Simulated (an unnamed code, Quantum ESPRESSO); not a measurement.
# YHf3O8 in the doped fluorite structure: Hubbard U from linear response, part 2 of 2

Aim: see how the computed U of Hf in YHf3O8 in the doped fluorite structure follows the conditions that the steps change.

functionals named at each step; plane waves, U on orthogonalised atomic orbitals unless named otherwise, collinear spin, no spin–orbit coupling.

So far, computed U (eV): step 4 (PBEsol, q = 0 alone, QE, GBRV) 2.93.

## (7) PBEsol, q-mesh 2×2×2, with V, QE, GBRV

Level of this step: PBEsol with U on Hf d by linear response and V(Hf–O) computed, ortho-atomic projectors, GBRV potentials (Quantum ESPRESSO).

With the ligand p shell among the responding shells, the off-diagonal response gives the inter-site V too, and the on-site U can change with the larger space. hp.x does this by perturbation theory on a saved ground state with a vanishing U.

File hp.in:

```
&inputhp
  prefix = 'pw'
  outdir = './tmp/'
  nq1 = 2, nq2 = 2, nq3 = 2
  conv_thr_chi = 1.0e-06
  iverbosity = 2
/
```

Run with:

```console
$ OMP_NUM_THREADS=1 mpirun -n 16 hp.x -nk 16 -in hp.in > hp.out
```

The log of the run:

```text
[banner, memory and clock lines left out]
Program HP v.7.5 starts
[...]
Calculation of Hubbard parameters using the HP code based on DFPT
[...]
Exchange-correlation= PBESOL
[...]
unit-cell volume          =      902.8565 (a.u.)^3
     number of atoms/cell      =            12
[...]
Input Hubbard parameters (in eV):
[...]
The grid of q-points ( 2, 2, 2)  (  6 q-points ) :
[...]
Calculation for q #   1 = (   0.0000000   0.0000000   0.0000000 )
[...]
unit-cell volume          =     902.8565 (a.u.)^3
     number of atoms/cell      =           12
[...]
number of electrons       =        95.00
     number of Kohn-Sham states=           57
     kinetic-energy cutoff     =      45.0000  Ry
     charge density cutoff     =     360.0000  Ry
     Exchange-correlation= PBESOL
[...]
Hubbard projectors: ortho-atomic
[...]
16 Sym. Ops., with inversion, found
[...]
number of k points=    18  Fermi-Dirac smearing, width (Ry)=  0.0037
[...]
Number of occupied Hubbard levels =   43.6649
     Atomic wfc used for Hubbard projectors are orthogonalized
[...]
G cutoff =  851.8345  ( 104199 G-vectors)     FFT grid: ( 60, 60, 60)
     G cutoff =  425.9173  (  36785 G-vectors)  smooth grid: ( 45, 45, 45)
[...]
Atomic wfc used for the projector on the Hubbard manifold are orthogonalized
[...]
atom #  4   q point #   4   iter #   1
      chi:   1   0.0237607549
      chi:   2   0.0237607549
      chi:   3   0.0237607549
[...]
chi:  10  -0.0148902521
      chi:  11  -0.0148902521
[...]
atom #  4   q point #   4   iter #   2
      chi:   1   0.0133797069   residue:    0.0103810479
      chi:   2   0.0133797069   residue:    0.0103810479
      chi:   3   0.0133797069   residue:    0.0103810479
[...]
atom #  4   q point #   4   iter #   3
[...]
atom #  4   q point #   4   iter #  12
[...]
atom #  4   q point #   4   iter #  13
[...]
chi:  10  -0.0009052033   residue:    0.0000006122
      chi:  11  -0.0009052033   residue:    0.0000006122
[...]
CONVERGENCE HAS BEEN REACHED
[...]
q #   1 =  0.000000000   0.000000000   0.000000000
[...]
q #   2 =  0.000000000   0.000000000  -0.500000000
[...]
q #   3 =  0.000000000  -0.500000000  -0.500000000
[...]
q #   4 = -0.500000000  -0.500000000  -0.500000000
[...]
Post-processing calculation of Hubbard parameters ...
[...]
```

Bare and screened response, and U:

| site | electrons | χ₀ (1/eV) | χ (1/eV) | U (eV) |
| --- | --- | --- | --- | --- |
| Hf (site 1 of hp.x) | 1.876 | -0.2595 | -0.1476 | 3.36 |
| Hf (site 2 of hp.x) | 1.876 | -0.2595 | -0.1476 | 3.36 |
| Hf (site 3 of hp.x) | 1.876 | -0.2595 | -0.1476 | 3.36 |
| O (site 4 of hp.x) | 4.754 | -0.3168 | -0.07783 | 9.88 |
| O (site 5 of hp.x) | 4.754 | -0.3168 | -0.07783 | 9.88 |
| O (site 6 of hp.x) | 4.754 | -0.3168 | -0.07783 | 9.88 |
| O (site 7 of hp.x) | 4.754 | -0.3168 | -0.07783 | 9.88 |
| O (site 8 of hp.x) | 4.754 | -0.3168 | -0.07783 | 9.88 |
| O (site 9 of hp.x) | 4.754 | -0.3168 | -0.07783 | 9.88 |
| O (site 10 of hp.x) | 4.754 | -0.3168 | -0.07783 | 9.88 |
| O (site 11 of hp.x) | 4.754 | -0.3168 | -0.07783 | 9.88 |

For Hf the on-site elements alone give 1/χ₀ − 1/χ = 2.92 eV, and the program reports 3.36 eV from the full matrices.

Inter-site terms:

| pair | distance (Å) | V (eV) |
| --- | --- | --- |
| Hf–O | 2.19 | 0.83 |

Hubbard_parameters.dat:

```text
=-------------------------------------------------------------------------------=

                                 Hubbard U parameters:

       site n.  type  label  spin  new_type  new_label  manifold  Hubbard U (eV)
         1        1   Hf       1      1         Hf         5d       3.3620
         2        1   Hf       1      1         Hf         5d       3.3620
         3        1   Hf       1      1         Hf         5d       3.3620
         4        2   O        1      2         O          2p       9.8848
         5        2   O        1      2         O          2p       9.8848
         6        2   O        1      2         O          2p       9.8848
         7        2   O        1      2         O          2p       9.8848
         8        2   O        1      2         O          2p       9.8848
         9        2   O        1      2         O          2p       9.8848
        10        2   O        1      2         O          2p       9.8848
        11        2   O        1      2         O          2p       9.8848

  =-------------------------------------------------------------------------------=

                           Hubbard V parameters:
                      (adapted for a supercell 3x3x3)

            Atom 1     Atom 2    Distance (Bohr)  Hubbard V (eV)

             1 Hf       1 Hf        0.000000        3.3620
             1 Hf      71 O         4.146057        0.8285
             1 Hf      69 O         4.146057        0.8285
             1 Hf      66 O         4.146057        0.8285
             1 Hf      65 O         4.146057        0.8285
             1 Hf      10 O         4.146057        0.8285
             1 Hf       8 O         4.146057        0.8285
             1 Hf       7 O         4.146057        0.8285
             1 Hf       4 O         4.146057        0.8285
             1 Hf     194 Hf        6.834256        0.0456
             1 Hf     171 Hf        6.834256        0.0456
             1 Hf      98 Hf        6.834256        0.0456
             1 Hf      75 Hf        6.834256        0.0456
             1 Hf      63 Hf        6.834256        0.0456
             1 Hf      62 Hf        6.834256        0.0456
             1 Hf       3 Hf        6.834256        0.0456
             1 Hf       2 Hf        6.834256        0.0456
             1 Hf      70 O         7.907966       -0.0025
             1 Hf      68 O         7.907966       -0.0025
             1 Hf      67 O         7.907966       -0.0025
             1 Hf      64 O         7.907966       -0.0025
             1 Hf      11 O         7.907966       -0.0025
             1 Hf       9 O         7.907966       -0.0025
             1 Hf       6 O         7.907966       -0.0025
             1 Hf       5 O         7.907966       -0.0025
             1 Hf     200 O         8.078227       -0.0466
             1 Hf     178 O         8.078227       -0.0466
             1 Hf     164 O         8.078227       -0.0466
             1 Hf     163 O         8.078227       -0.0466
             1 Hf     142 O         8.078227       -0.0466
             1 Hf     139 O         8.078227       -0.0466
             1 Hf     102 O         8.078227       -0.0466
             1 Hf      77 O         8.078227       -0.0466
             1 Hf      57 O         8.078227       -0.0466
             1 Hf      54 O         8.078227       -0.0466
             1 Hf      33 O         8.078227       -0.0466
             1 Hf      29 O         8.078227       -0.0466
             1 Hf     196 O         8.078227       -0.0466
             1 Hf     172 O         8.078227       -0.0466
             1 Hf     107 O         8.078227       -0.0466
             1 Hf      83 O         8.078227       -0.0466
             1 Hf     133 Hf        9.665097       -0.0709
             1 Hf      61 Hf        9.665097       -0.0709
             1 Hf     157 Hf        9.665097       -0.0449
             1 Hf     203 O        10.516839       -0.1201
             1 Hf     198 O        10.516839       -0.1201
```

U on Hf is 3.36 eV. No earlier run differs from this one in a single respect, so no shift is read off.

Spin is switched off in this run, so a non-magnetic state is imposed, not found.

## (8) PBEsol, q-mesh 2×2×2, from U = 3 eV, QE, GBRV

The response is now measured on a state that already has a U. Where the value that comes out equals the one put in, U is self-consistent. hp.x does this by perturbation theory on a saved ground state with the starting U. Its pw.x runs are not shown.

hp.in is that of step 7.

The log of the run:

```text
[banner, memory and clock lines left out]
Program HP v.7.5 starts
[...]
Calculation of Hubbard parameters using the HP code based on DFPT
[...]
Exchange-correlation= PBESOL
[...]
unit-cell volume          =      902.8565 (a.u.)^3
     number of atoms/cell      =            12
[...]
Input Hubbard parameters (in eV):
[...]
The grid of q-points ( 2, 2, 2)  (  6 q-points ) :
[...]
CONVERGENCE HAS BEEN REACHED
[...]
q #   1 =  0.000000000   0.000000000   0.000000000
[...]
q #   2 =  0.000000000   0.000000000  -0.500000000
[...]
q #   3 =  0.000000000  -0.500000000  -0.500000000
[...]
q #   4 = -0.500000000   0.000000000   0.000000000
[...]
q #   5 = -0.500000000   0.000000000  -0.500000000
[...]
q #   6 = -0.500000000  -0.500000000  -0.500000000
[...]
Post-processing calculation of Hubbard parameters ...
[...]
```

Bare and screened response, and U:

| site | electrons | χ₀ (1/eV) | χ (1/eV) | U (eV) |
| --- | --- | --- | --- | --- |
| Hf (site 1 of hp.x) | 1.744 | -0.2332 | -0.1394 | 2.88 |
| Hf (site 2 of hp.x) | 1.744 | -0.2332 | -0.1394 | 2.88 |
| Hf (site 3 of hp.x) | 1.744 | -0.2332 | -0.1394 | 2.88 |

For Hf the on-site elements alone give 1/χ₀ − 1/χ = 2.88 eV, and the program reports 2.88 eV from the full matrices.

U on Hf is 2.88 eV. No earlier run differs from this one in a single respect, so no shift is read off.

Spin is switched off in this run, so a non-magnetic state is imposed, not found.

## (9) PBEsol, q-mesh 2×2×2, atomic projectors, QE, GBRV

The orbitals on which electrons are counted define U, so another set of projectors gives another number. hp.x does this by perturbation theory on a saved ground state with a vanishing U. Its pw.x runs are not shown.

hp.in is that of step 8.

The log of the run:

```text
[banner, memory and clock lines left out]
Program HP v.7.5 starts
[...]
Calculation of Hubbard parameters using the HP code based on DFPT
[...]
Exchange-correlation= PBESOL
[...]
unit-cell volume          =      902.8565 (a.u.)^3
     number of atoms/cell      =            12
[...]
Input Hubbard parameters (in eV):
[...]
The grid of q-points ( 2, 2, 2)  (  6 q-points ) :
[...]
CONVERGENCE HAS BEEN REACHED
[...]
q #   1 =  0.000000000   0.000000000   0.000000000
[...]
q #   2 =  0.000000000   0.000000000  -0.500000000
[...]
q #   3 =  0.000000000  -0.500000000  -0.500000000
[...]
q #   4 = -0.500000000   0.000000000   0.000000000
[...]
q #   5 = -0.500000000   0.000000000  -0.500000000
[...]
q #   6 = -0.500000000  -0.500000000  -0.500000000
[...]
Post-processing calculation of Hubbard parameters ...
[...]
```

Bare and screened response, and U:

| site | electrons | χ₀ (1/eV) | χ (1/eV) | U (eV) |
| --- | --- | --- | --- | --- |
| Hf (site 1 of hp.x) | 3.648 | -0.3662 | -0.2197 | 1.82 |
| Hf (site 2 of hp.x) | 3.648 | -0.3662 | -0.2197 | 1.82 |
| Hf (site 3 of hp.x) | 3.648 | -0.3662 | -0.2197 | 1.82 |

For Hf the on-site elements alone give 1/χ₀ − 1/χ = 1.82 eV, and the program reports 1.82 eV from the full matrices.

U on Hf is 1.82 eV. No earlier run differs from this one in a single respect, so no shift is read off.

Spin is switched off in this run, so a non-magnetic state is imposed, not found.

## (10) PBEsol, q-mesh 2×2×2, isotropic strain to volume × 0.95, QE, GBRV

A change of volume alters both the overlap and the screening, so U need not stay put. hp.x does this by perturbation theory on a saved ground state with a vanishing U. Its pw.x runs are not shown.

The cell differs from that of the last finished run.

hp.in is that of step 9.

The log of the run:

```text
[banner, memory and clock lines left out]
Program HP v.7.5 starts
[...]
Calculation of Hubbard parameters using the HP code based on DFPT
[...]
Exchange-correlation= PBESOL
[...]
unit-cell volume          =      857.7136 (a.u.)^3
     number of atoms/cell      =            12
[...]
Input Hubbard parameters (in eV):
[...]
The grid of q-points ( 2, 2, 2)  (  6 q-points ) :
[...]
CONVERGENCE HAS BEEN REACHED
[...]
q #   1 =  0.000000000   0.000000000   0.000000000
[...]
q #   2 =  0.000000000   0.000000000  -0.500000000
[...]
q #   3 =  0.000000000  -0.500000000  -0.500000000
[...]
q #   4 = -0.500000000   0.000000000   0.000000000
[...]
q #   5 = -0.500000000   0.000000000  -0.500000000
[...]
q #   6 = -0.500000000  -0.500000000  -0.500000000
[...]
Post-processing calculation of Hubbard parameters ...
[...]
```

The response of each shell:

| site | electrons | χ₀ (1/eV) | χ (1/eV) | U (eV) |
| --- | --- | --- | --- | --- |
| Hf (site 1 of hp.x) | 1.930 | -0.2507 | -0.1452 | 2.90 |
| Hf (site 2 of hp.x) | 1.930 | -0.2507 | -0.1452 | 2.90 |
| Hf (site 3 of hp.x) | 1.930 | -0.2507 | -0.1452 | 2.90 |

For Hf the on-site elements alone give 1/χ₀ − 1/χ = 2.90 eV, and the program reports 2.90 eV from the full matrices.

U on Hf is 2.90 eV. No earlier run differs from this one in a single respect, so no shift is read off.

Spin is switched off in this run, so a non-magnetic state is imposed, not found.

## (11) All values together

| run | k-mesh | state of the response | U(Hf) (eV) |
| --- | --- | --- | --- |
| PBEsol, q = 0 alone, QE, GBRV | 4×4×4 | spin switched off | 2.93 |
| PBEsol, q-mesh 2×2×2, with V, QE, GBRV | 4×4×4 | spin switched off | 3.36 |
| PBEsol, q-mesh 2×2×2, from U = 3 eV, QE, GBRV | 4×4×4 | spin switched off | 2.88 |
| PBEsol, q-mesh 2×2×2, atomic projectors, QE, GBRV | 4×4×4 | spin switched off | 1.82 |
| PBEsol, q-mesh 2×2×2, isotropic strain to volume × 0.95, QE, GBRV | 4×4×4 | spin switched off | 2.90 |

## (12) Summary of results

```json
{
 "V to the nearest ligands (q-mesh 2×2×2)": "0.83 eV",
 "range of U(Hf) over these recipes": "1.82 to 3.36 eV"
}
```

**Reading.** Linear response puts U for Hf in YHf3O8 in the doped fluorite structure at 2.9 eV (PBEsol, q = 0 alone, QE, GBRV), and the recipes tried spread from 1.8 to 3.4 eV. With q = 0 alone hp.x shifts all images of a site together, so that value is not converged; nor was the finest mesh tested against a denser one. As a rule V settles more slowly with the mesh of wavevectors than U does. The magnetic states on which the responses were measured: spin switched off; 2 starts finished among the 2 run to choose the order. Where spin is off, a magnetic state at the computed U was not tried and could lie lower. The cell was built from a prototype and relaxed; a distortion that needs a larger cell, or another structure that the compound may prefer, is not captured.

[Logs and program files are shortened in this print: banners, set-up blocks, solver, clock and traceback lines can be left out without a mark of their own.]

[Logs are printed without paths, hosts, clocks, repeated set-up lines and the standing remarks that a program may print on its own settings, such as how far it seeks lower states.]

[Hosts, paths, dates, database ids (printed as entryN), source tags and the programs' standing remarks are cut or masked in the printed files.]

[Where a cell is said to come from a database of computed structures, the database is the Materials Project.]
